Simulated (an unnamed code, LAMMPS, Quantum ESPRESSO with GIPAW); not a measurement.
# Melt-quench, DFT and GIPAW on a model amorphous boron-doped silica

Which local units give which NMR lines? A small periodic model is made and every site computed. The system is an amorphous boron-doped silica of 44 atoms, Si13B2O29.

## Step 1: Making the glass

A glass has no crystal structure to start from, so one is made by melting and cooling.

13 SiO2 and 1 B2O3 are placed at random in a cube, melted at 3000 K and cooled at 50 K/ps under a pair potential with partial charges, then annealed from 600 K and put through a short minimisation. The parameters are a working set for making starting structures, not a validated force field for this composition.

Input file glass.data:

```
glass

44 atoms
3 atom types

0 8.7220 xlo xhi
0 8.7220 ylo yhi
0 8.7220 zlo zhi

Masses

1 28.085 # Si
2 10.810 # B
3 15.999 # O

Atoms # charge

1 1 1.8900 6.4607 7.6618 2.1565
2 1 1.8900 6.9482 3.2806 0.2609
3 1 1.8900 8.0338 6.8511 6.1502
4 1 1.8900 8.6955 3.6919 0.4938
5 1 1.8900 2.1926 1.3189 0.2171
6 1 1.8900 3.9119 7.0227 0.5004
7 1 1.8900 2.4210 2.4024 6.4722
8 1 1.8900 5.6848 2.0908 8.6251
9 1 1.8900 6.2420 3.1398 2.4613
10 1 1.8900 0.2344 6.8638 3.6662
11 1 1.8900 1.9915 7.8198 7.0954
12 1 1.8900 2.0021 7.2155 2.4917
13 1 1.8900 8.0278 1.8434 0.1334
14 2 1.4175 5.8050 6.2495 7.9218
15 2 1.4175 5.3967 6.1086 1.3251
16 3 -0.9450 6.2488 0.3676 4.9512
17 3 -0.9450 3.4341 6.7823 3.7090
18 3 -0.9450 5.5793 8.2220 7.2805
19 3 -0.9450 1.7850 7.4632 5.3784
20 3 -0.9450 6.7920 1.0427 7.5847
21 3 -0.9450 7.5386 3.4039 6.2926
22 3 -0.9450 0.9694 1.8752 2.4867
23 3 -0.9450 3.6695 5.6444 7.2643
24 3 -0.9450 0.5081 6.5506 8.3547
[... 17 lines left out ...]
42 3 -0.9450 3.1514 3.8905 8.3888
43 3 -0.9450 5.6189 3.7693 6.8893
44 3 -0.9450 2.1931 6.0143 8.2281
```

Input file in.glass:

```
units metal
atom_style charge
boundary p p p
read_data glass.data
pair_style hybrid/overlay coul/dsf 0.25 8.0 buck 7.0 pedone 4.0
pair_coeff * * coul/dsf
pair_coeff 1 1 pedone 0.0 1.0 1.0 20.0 # short-range wall
pair_coeff 1 2 buck 337.7 0.29 0.0 # Si-B
pair_coeff 1 2 pedone 0.0 1.0 1.0 20.0 # short-range wall
pair_coeff 1 3 buck 50306.1 0.161 46.2978 # Si-O
pair_coeff 1 3 pedone 0.0 1.0 1.0 0.3 # short-range wall
pair_coeff 2 2 buck 484.4 0.35 0.0 # B-B
pair_coeff 2 2 pedone 0.0 1.0 1.0 20.0 # short-range wall
pair_coeff 2 3 buck 206941.81 0.124 35.0018 # B-O
pair_coeff 2 3 pedone 0.0 1.0 1.0 0.3 # short-range wall
pair_coeff 3 3 buck 9022.79 0.265 85.0921 # O-O
pair_coeff 3 3 pedone 0.0 1.0 1.0 30.0 # short-range wall
neigh_modify every 1 delay 0 check yes one 4000
minimize 1e-6 1e-6 300 3000
reset_timestep 0
timestep 0.001
velocity all create 3000 5427 mom yes rot yes
thermo_style custom step temp pe press vol density
thermo 5000
fix 1 all nvt temp 3000 3000 0.1
run 20000
unfix 1
timestep 0.002
thermo 2250
dump 1 all custom 5400 quench.dump id type xs ys zs
dump_modify 1 sort id
fix 2 all nvt temp 3000 300 0.1
run 27000
unfix 2
undump 1
thermo 2500
fix 3 all nvt temp 600 300 0.1
run 15000
unfix 3

minimize 1e-10 1e-8 2000 20000
write_dump all custom final.dump id type xs ys zs modify sort id
```

The run is started by

```sh
lmp -in in.glass -log none -nocite
```

Numbers of over 12 decimals in the logs are rounded to 6 here.

Output:

```text
LAMMPS
  orthogonal box = (0 0 0) to (8.722 8.722 8.722)
  44 atoms
   Step          Temp          E_pair         E_mol          TotEng         Press
         0   0             -61.721875      0             -61.721875      588298.64
       282   0             -523.46411      0             -523.46411     -10927.161
282 steps with 44 atoms
Minimization stats:
  Stopping criterion = energy tolerance
  Energy initial, next-to-last, final =
     -61.721875  -523.463690774699  -523.464111347287
   Step          Temp          PotEng         Press          Volume        Density
         0   3000          -523.46411      15915.477      663.51118      2.1289978
      5000   2684.7916     -504.28757     -17816.816      663.51118      2.1289978
     10000   3159.4389     -506.45531      50075.478      663.51118      2.1289978
     15000   3226.4468     -510.05568     -20788.915      663.51118      2.1289978
     20000   3078.9584     -503.12803      20510.328      663.51118      2.1289978
20000 steps with 44 atoms
   Step          Temp          PotEng         Press          Volume        Density
     20000   3078.9584     -503.12803      20510.328      663.51118      2.1289978
     20250   2436.3008     -504.90877      22674.82       663.51118      2.1289978
     22500   3479.1177     -513.96842     -36403.752      663.51118      2.1289978
     24750   2622.9738     -512.20525     -49529.435      663.51118      2.1289978
     27000   2350.8855     -516.73808     -18204.797      663.51118      2.1289978
     29250   1892.2193     -517.13153     -23440.025      663.51118      2.1289978
     31500   1938.9555     -521.79153      28306.144      663.51118      2.1289978
     33750   1689.8872     -520.11167     -14913.024      663.51118      2.1289978
     36000   1421.0838     -523.34828     -12411.948      663.51118      2.1289978
     38250   1286.1903     -523.77936     -31.249574      663.51118      2.1289978
     40500   1220.0719     -523.93485      28307.331      663.51118      2.1289978
     42750   731.22275     -526.79812      21276.168      663.51118      2.1289978
     45000   520.22876     -527.91092      11075.56       663.51118      2.1289978
     47000   278.46904     -529.0437       18029.466      663.51118      2.1289978
27000 steps with 44 atoms
   Step          Temp          PotEng         Press          Volume        Density
     47000   278.46904     -529.0437       18029.466      663.51118      2.1289978
     47500   658.09013     -527.3439      -14221.554      663.51118      2.1289978
     50000   621.68463     -528.47167      16259.93       663.51118      2.1289978
     52500   585.24611     -527.97947      14091.147      663.51118      2.1289978
     55000   433.51698     -528.64613     -7701.7834      663.51118      2.1289978
     57500   425.97412     -528.72976     -15189.536      663.51118      2.1289978
     60000   315.44663     -528.92252     -8497.0972      663.51118      2.1289978
     62000   298.02785     -529.23896     -13819.658      663.51118      2.1289978
15000 steps with 44 atoms
   Step          Temp          PotEng         Press          Volume        Density
     62000   298.02785     -529.23896     -13819.658      663.51118      2.1289978
     62041   298.02785     -530.9214      -2853.9178      663.51118      2.1289978
41 steps with 44 atoms
Minimization stats:
  Stopping criterion = linesearch alpha is zero
  Energy initial, next-to-last, final =
     -529.238964144103  -530.921399163077  -530.921399163077
```

## Step 2: DFT relaxation

Shieldings move by ppm for hundredths of an ångström, so the atoms must first be relaxed by DFT. Cell and atoms are free.

This step: DFT, PBE, plane waves, PAW, scalar-relativistic, relaxation; PAW set soft_1 (unnamed code).

Input file input.yaml:

```yaml
crystal:
  lattice:
    - [8.722, 0.0, 0.0]
    - [0.0, 8.722, 0.0]
    - [0.0, 0.0, 8.722]
  atoms:
    - { symbol: Si, position: [0.873787, 0.043306, 0.010093] }
    - { symbol: Si, position: [0.834507, 0.514641, 0.976735] }
    - { symbol: Si, position: [0.176177, 0.641483, 0.059434] }
    - { symbol: Si, position: [0.883582, 0.679154, 0.54857] }
    - { symbol: Si, position: [0.033057, 0.169452, 0.506085] }
    - { symbol: Si, position: [0.710065, 0.811099, 0.790043] }
    - { symbol: Si, position: [0.192586, 0.677946, 0.698708] }
    - { symbol: Si, position: [0.644085, 0.288041, 0.168659] }
    - { symbol: Si, position: [0.516796, 0.235245, 0.508235] }
    - { symbol: Si, position: [0.035063, 0.86934, 0.281987] }
    - { symbol: Si, position: [0.398481, 0.947827, 0.707819] }
    - { symbol: Si, position: [0.178163, 0.171279, 0.848636] }
    - { symbol: Si, position: [0.788125, 0.348979, 0.663107] }
    - { symbol: B, position: [0.341211, 0.376673, 0.044762] }
    - { symbol: B, position: [0.220812, 0.401573, 0.490161] }
    - { symbol: O, position: [0.916358, 0.923765, 0.147592] }
    - { symbol: O, position: [0.091765, 0.330788, 0.426264] }
    - { symbol: O, position: [0.741409, 0.784559, 0.606741] }
    - { symbol: O, position: [0.467905, 0.068946, 0.581938] }
    - { symbol: O, position: [0.134623, 0.177322, 0.665866] }
    - { symbol: O, position: [0.473722, 0.302178, 0.091446] }
    - { symbol: O, position: [0.305622, 0.035499, 0.844749] }
    - { symbol: O, position: [0.748292, 0.656668, 0.888737] }
    - { symbol: O, position: [0.604155, 0.324746, 0.648954] }
    - { symbol: O, position: [0.530414, 0.852839, 0.797042] }
    - { symbol: O, position: [0.284869, 0.823404, 0.626362] }
    - { symbol: O, position: [0.80778, 0.952253, 0.86156] }
    - { symbol: O, position: [0.361178, 0.329818, 0.466938] }
    - { symbol: O, position: [0.170353, 0.785624, 0.179829] }
    - { symbol: O, position: [0.05859, 0.020255, 0.395815] }
    - { symbol: O, position: [0.734906, 0.446308, 0.120208] }
    - { symbol: O, position: [0.83411, 0.500908, 0.563789] }
    - { symbol: O, position: [0.862732, 0.199178, 0.57798] }
    - { symbol: O, position: [0.009187, 0.712621, 0.685492] }
    - { symbol: O, position: [0.001805, 0.572663, 0.036527] }
    - { symbol: O, position: [0.287639, 0.505065, 0.123214] }
    - { symbol: O, position: [0.845968, 0.383912, 0.838491] }
    - { symbol: O, position: [0.959754, 0.735921, 0.389886] }
    - { symbol: O, position: [0.210909, 0.523457, 0.593207] }
    - { symbol: O, position: [0.745303, 0.156734, 0.082403] }
    - { symbol: O, position: [0.032523, 0.126618, 0.956035] }
    - { symbol: O, position: [0.25764, 0.32489, 0.918561] }
    - { symbol: O, position: [0.620668, 0.246504, 0.350858] }
    - { symbol: O, position: [0.232079, 0.673431, 0.881893] }
  symmetry: { detect: false }
kpoints:
  mp_grid: { grid: [2, 2, 2] }
scf:
  occupations: { method: fermi_dirac, width: 0.05 }
hamiltonian:
  xc: pbe
  pseudopotentials: { kind: paw, paw: { folder: soft_1 } }
output:
  forces: true
  stress: true
relax:
  f_tol: 0.04
  max_steps: 100
  escape_saddle: false
  cell: { stress_tol: 0.4, fix: [] }
```

The run is started by

```sh
dft run input.yaml --threads 4 --pin off --max-ram 16384MiB --backend cpu --events-out ev --progress --plain --runs-dir out
```

Output:

```text
Engine: dft, x86_64-unknown-linux-gnu
Pseudopotentials: kind: paw
Pseudopotential: Si, paw, valence charge 4, recommended cutoff 420 eV (normal), soft_1/Si.paw
Pseudopotential: B, paw, valence charge 3, recommended cutoff 420 eV (normal), soft_1/B.paw
Pseudopotential: O, paw, valence charge 6, recommended cutoff 420 eV (normal), soft_1/O.paw
Functional definition: PBE
  parameter kappa = 0.804
  parameter beta = 0.066725
  exchange = pbe_x(kappa = kappa, mu = beta*pi^2/3)
  correlation = pbe_c(beta = beta)
Crystal: 44 atoms, lattice volume = 663.511 Å³
Basis set: ecut = 420 eV, 13037 PW (Γ), exchange–correlation on 120×120×120 points (8 copies of the dense FFT grid, shifted against one another)
Bands: 160, of which v1, the nominal top of the filled ones, is band 116 counted from 1 (115 counted from 0)
Symmetry: 1 space group operations
k-points: 8
Non-local potential: Si, projectors of the file, l = 0: 2, l = 1: 2, l = 2: 1
Non-local potential: B, projectors of the file, l = 0: 2, l = 1: 2, l = 2: 1
Non-local potential: O, projectors of the file, l = 0: 2, l = 1: 2, l = 2: 1
PAW form: soft (Blöchl's): semilocal exchange-correlation on the pseudo side does not see the compensation charge
PAW one-centre angular grid: Si, 110 points (default); XC on 64 Gauss nodes
PAW one-centre angular grid: B, 110 points (default); XC on 64 Gauss nodes
PAW one-centre angular grid: O, 110 points (default); XC on 64 Gauss nodes
Initial density: superposition of atomic densities (chi_scale 0.1, normalization cell, long waves kept (reshape's long-wave potential 0.06 eV rms))
Initial wavefunctions: pseudopotential atomic-orbital guess
Functional: x = pbe(κ = 0.804, μ = 0.219515), c = pbe(β = 0.066725)
SCF iter   1: F=—  HF=-25102.116901 eV  |F-HF|=—  |Δ(HF+E_count)|=         —  Δρ=1.19e-1  dr2=8.60e1  ethr=3.10e-3  ⟨swp⟩=6.0  Hψ=5719  notcnv=0  defer=149
preconditioner: auto → Resta (q_TF=auto, 2.290 Å⁻¹)  ε∞=2.6  [insulator: Δε(μ)=6.691 eV  Ē_g=17.567 eV  σ=0.050 eV  W_gap=1.00  n_scr=146 (ndim 8)  ℏωp=22.0 eV  f_vac=0.171  D(μ)=0.00/eV (n_scr^D=0)  ε∞_Penn≈2.6]
SCF iter   2: F=—  HF=-25078.637913 eV  |F-HF|=—  |Δ(HF+E_count)|=    2.35e1  Δρ=4.12e-2  dr2=4.85e0  ethr=3.10e-3  ⟨swp⟩=3.1  Hψ=3133  notcnv=0  defer=308
SCF iter   3: F=—  HF=-25078.112447 eV  |F-HF|=—  |Δ(HF+E_count)|=   5.25e-1  Δρ=1.96e-2  dr2=1.54e0  ethr=2.09e-3  ⟨swp⟩=2.1  Hψ=1266  notcnv=0  defer=308
SCF iter   4: F=—  HF=-25078.105609 eV  |F-HF|=—  |Δ(HF+E_count)|=   6.84e-3  Δρ=2.73e-3  dr2=4.33e-2  ethr=6.64e-4  ⟨swp⟩=4.2  Hψ=1983  notcnv=0  defer=308
SCF iter   5: F=—  HF=-25078.111949 eV  |F-HF|=—  |Δ(HF+E_count)|=   6.34e-3  Δρ=1.40e-3  dr2=1.12e-2  ethr=1.87e-5  ⟨swp⟩=2.4  Hψ=2148  notcnv=0  defer=303
SCF iter   6: F=—  HF=-25078.114220 eV  |F-HF|=—  |Δ(HF+E_count)|=   2.27e-3  Δρ=3.81e-4  dr2=1.59e-3  ethr=4.83e-6  ⟨swp⟩=2.0  Hψ=1765  notcnv=0  defer=303
SCF iter   7: F=—  HF=-25078.114572 eV  |F-HF|=—  |Δ(HF+E_count)|=   3.52e-4  Δρ=1.53e-4  dr2=2.12e-4  ethr=6.85e-7  ⟨swp⟩=2.0  Hψ=1680  notcnv=0  defer=303
SCF iter   8: F=—  HF=-25078.114498 eV  |F-HF|=—  |Δ(HF+E_count)|=   7.35e-5  Δρ=9.11e-5  dr2=4.85e-5  ethr=9.14e-8  ⟨swp⟩=2.0  Hψ=1762  notcnv=0  defer=303
SCF iter   9: F=—  HF=-25078.113992 eV  |F-HF|=—  |Δ(HF+E_count)|=   5.06e-4  Δρ=1.81e-5  dr2=2.54e-6  ethr=2.09e-8  ⟨swp⟩=2.0  Hψ=1952  notcnv=0  defer=303
SCF iter  10: F=—  HF=-25078.113988 eV  |F-HF|=—  |Δ(HF+E_count)|=   3.82e-6  Δρ=8.08e-6  dr2=4.60e-7  ethr=1.09e-9  ⟨swp⟩=2.0  Hψ=1791  notcnv=0  defer=303
SCF iter  11: F=—  HF=-25078.113988 eV  |F-HF|=—  |Δ(HF+E_count)|=   4.88e-7  Δρ=5.97e-6  dr2=1.88e-7  ethr=4.31e-11  ⟨swp⟩=5.1  Hψ=4741  notcnv=0
SCF iter  12: F=-25078.113988 eV  HF=-25078.113988 eV  |F-HF|=3.99e-9  |Δ(HF+E_count)|=   1.07e-7  Δρ=1.16e-6  dr2=1.13e-8  ethr=4.31e-11  ⟨swp⟩=5.0  Hψ=4189  notcnv=0
[...]
E sigma→0 (E₀):  -25079.930051 eV
Fermi energy:    3.674591 eV
--- Per-component energies (eV) ---
  E_band       = -1405.537644
  E_kinetic    = 5646.522047
  E_local      = -18301.468096  (includes V_loc(G=0)·N_el)
  E_nonlocal   = 1817.356450
  E_hartree    = 7058.005843
  E_xc         = -2885.847560
  E_vxc        = -3360.988361  (∫ρ·V_xc dr)
  E_paw        = -11557.344303  (= ΣΔE_a)
  E_vpaw       = -1322.995785  (= ΣTr[D̂ρ^β])
  E_aug_tail   = 0.023958  (compensation charges beyond the density's cutoff)
  E_ewald      = -6857.178390
  E_smearing   = -0.000000  (= −TS)
  E_closure    = 0.000000  (closes the sum)
  Σ components = -25079.930051   (vs F -25079.930051, Δ=0.00e0)
--- Forces (eV/Å), atoms counted from 1 ---
  atom   1  Si    -0.00253092     0.00013529    -0.00208464
  atom   2  Si     0.00007207     0.00275501    -0.00305318
  atom   3  Si     0.00171881    -0.00021639    -0.00047270
  atom   4  Si     0.00098460     0.00143161    -0.00172925
  atom   5  Si    -0.00113354     0.00201340     0.00434942
  atom   6  Si    -0.00207055     0.00197033    -0.00090461
  atom   7  Si     0.00090185     0.00559241     0.00097651
  atom   8  Si     0.00254452     0.00103437    -0.00137051
  atom   9  Si     0.00711717    -0.00395465     0.00405492
  atom  10  Si     0.00009799     0.00040176     0.00262819
  atom  11  Si    -0.00004246    -0.00172433     0.00131672
  atom  12  Si     0.00238434     0.00127966    -0.00203559
  atom  13  Si    -0.00088775    -0.00094026    -0.00098752
  atom  14  B     -0.00398015     0.00342074    -0.00211576
[...]
atom  40  O      0.00044799     0.00012101     0.00055607
  atom  41  O     -0.00167571    -0.00073148     0.00249117
  atom  42  O      0.00317188     0.00043016     0.00504111
  atom  43  O     -0.00190132     0.00170950    -0.00014170
  atom  44  O      0.00009278    -0.00062687     0.00080602
  max |Σ_I F_I| component: 1.75e-5 eV/Å
--- Stress (GPa, compression-positive) ---
        0.161579      -0.071087       0.116453
       -0.071096       0.073119      -0.103818
        0.116451      -0.103816      -0.094385
  P = ⅓ Tr σ = 0.0468 GPa (0.468 kbar)
--- Relaxed structure (11 steps of the walk, 11 accepted, 1 SCFs on fresh bases) ---
  F+E_penalty+E_count = -25079.93005107 eV   max|allowed force component| = 8.084e-3 eV/Å   (the final SCF, on the basis selected at the relaxed cell)
  cell:  # Å, volume = 651.3667 Å³
    - [8.918192, -0.072034, 0.236703]
    - [-0.072034, 8.793229, -0.229328]
    - [0.236703, -0.229328, 8.318876]
  atoms:
    - { symbol: Si, position: [0.864223, 0.051185, 0.011633] }
    - { symbol: Si, position: [0.818988, 0.522365, 0.985295] }
    - { symbol: Si, position: [0.155425, 0.636031, 0.052148] }
    - { symbol: Si, position: [0.889237, 0.673931, 0.540334] }
    - { symbol: Si, position: [0.048950, 0.171250, 0.513469] }
    - { symbol: Si, position: [0.708043, 0.807109, 0.815799] }
    - { symbol: Si, position: [0.207086, 0.680164, 0.679375] }
    - { symbol: Si, position: [0.624968, 0.285664, 0.153770] }
    - { symbol: Si, position: [0.524791, 0.224576, 0.509312] }
    - { symbol: Si, position: [0.00899053, 0.880772, 0.274032] }
    - { symbol: Si, position: [0.413966, 0.949202, 0.725088] }
    - { symbol: Si, position: [0.177585, 0.161677, 0.863947] }
    - { symbol: Si, position: [0.796116, 0.360948, 0.639958] }
    - { symbol: B, position: [0.330012, 0.386392, 0.051365] }
    - { symbol: B, position: [0.247566, 0.389822, 0.494487] }
    - { symbol: O, position: [0.882717, 0.953035, 0.168715] }
    - { symbol: O, position: [0.115389, 0.328734, 0.436885] }
    - { symbol: O, position: [0.740435, 0.751263, 0.628463] }
    - { symbol: O, position: [0.490669, 0.061692, 0.591169] }
    - { symbol: O, position: [0.138868, 0.157568, 0.676220] }
    - { symbol: O, position: [0.455541, 0.315580, 0.097995] }
    - { symbol: O, position: [0.305036, 0.031990, 0.868138] }
    - { symbol: O, position: [0.725160, 0.670084, 0.938158] }
    - { symbol: O, position: [0.615581, 0.332823, 0.638195] }
    - { symbol: O, position: [0.538855, 0.871231, 0.828867] }
    - { symbol: O, position: [0.316416, 0.820632, 0.624408] }
    - { symbol: O, position: [0.832250, 0.939263, 0.855978] }
    - { symbol: O, position: [0.369560, 0.300436, 0.471439] }
    - { symbol: O, position: [0.145463, 0.797068, 0.162997] }
[...]
- { symbol: O, position: [0.717125, 0.158074, 0.039497] }
    - { symbol: O, position: [0.025219, 0.138183, 0.977461] }
    - { symbol: O, position: [0.250369, 0.324329, 0.925133] }
    - { symbol: O, position: [0.619182, 0.219665, 0.334354] }
    - { symbol: O, position: [0.223502, 0.665842, 0.871178] }
[key lines of the parts left out:]
SCF converged after 4 iterations
Free energy (F): -25079.930051 eV
```

Elapsed: 2.3 min, on 4 threads of Intel Xeon Platinum 8259CL at 2.50GHz (Skylake/Cascade Lake), shared host; peak memory 2.5 GiB.

Step by step:

```
step  energy less that of the first step (eV)  largest force component (eV/Å)  pressure (GPa)  volume (Å³)
   1                                   0.0000                          1.3304           -1.87       663.51
   2                                  -0.9361                          1.0133           -1.12       663.47
   3                                  -1.4809                          0.4823            0.03       656.45
   4                                  -1.7255                          0.2207            0.07       650.26
   5                                  -1.7737                          0.1496            0.03       651.30
   6                                  -1.7800                          0.1430           -0.32       651.42
   7                                  -1.7882                          0.0530            0.00       651.43
   8                                  -1.7892                          0.0218            0.00       651.40
   9                                  -1.7898                          0.0424           -0.04       651.35
  10                                  -1.7899                          0.0598            0.01       651.33
  11                                  -1.7903                          0.0083            0.00       651.37
 12*                                  -1.8161                          0.0081            0.05       651.37
```

Relaxation steps marked * repeat the geometry before them on a plane-wave basis chosen anew for their cell, so energy and pressure can jump there.

```
     cell as run  before  after  change
           a (Å)   8.722  8.922  +2.3 %
           b (Å)   8.722  8.797  +0.9 %
           c (Å)   8.722  8.325  -4.5 %
           α (°)   90.00  93.09  +3.4 %
           β (°)   90.00  86.84  -3.5 %
           γ (°)   90.00  90.97  +1.1 %
volume (Å³/atom)   15.08  14.80  -1.8 %
```

The atoms that moved most (Å, as changes of fractional coordinates times the final cell):

```
atom      dx      dy      dz  length
 O39   0.429   0.054  -0.166   0.463
 O23  -0.196   0.108   0.403   0.460
 O40  -0.262   0.024  -0.364   0.449
 O16  -0.297   0.255   0.161   0.423
 O38  -0.341   0.091  -0.193   0.402
 O32   0.152  -0.060  -0.361   0.396
 O18  -0.001  -0.298   0.188   0.352
 O34   0.188  -0.005  -0.271   0.330
```

(Part 1 of 4 ends here.)

[Banner, clock, file and message-heading lines were taken out of the pw.x and gipaw.x logs.]

[Logs are printed without paths, hosts, clocks, repeated set-up lines and the standing remarks that a program may print on its own settings, such as how far it seeks lower states.]

[Hosts, paths, dates, database ids (printed as entryN), source tags and the programs' standing remarks are cut or masked in the printed files.]

[Where a shifted k mesh is named, it is that of the shielding runs; field gradients and relaxations by the unnamed code can have run on the unshifted mesh.]

[This study's Quantum ESPRESSO runs used a patched development version (8.0dev).]
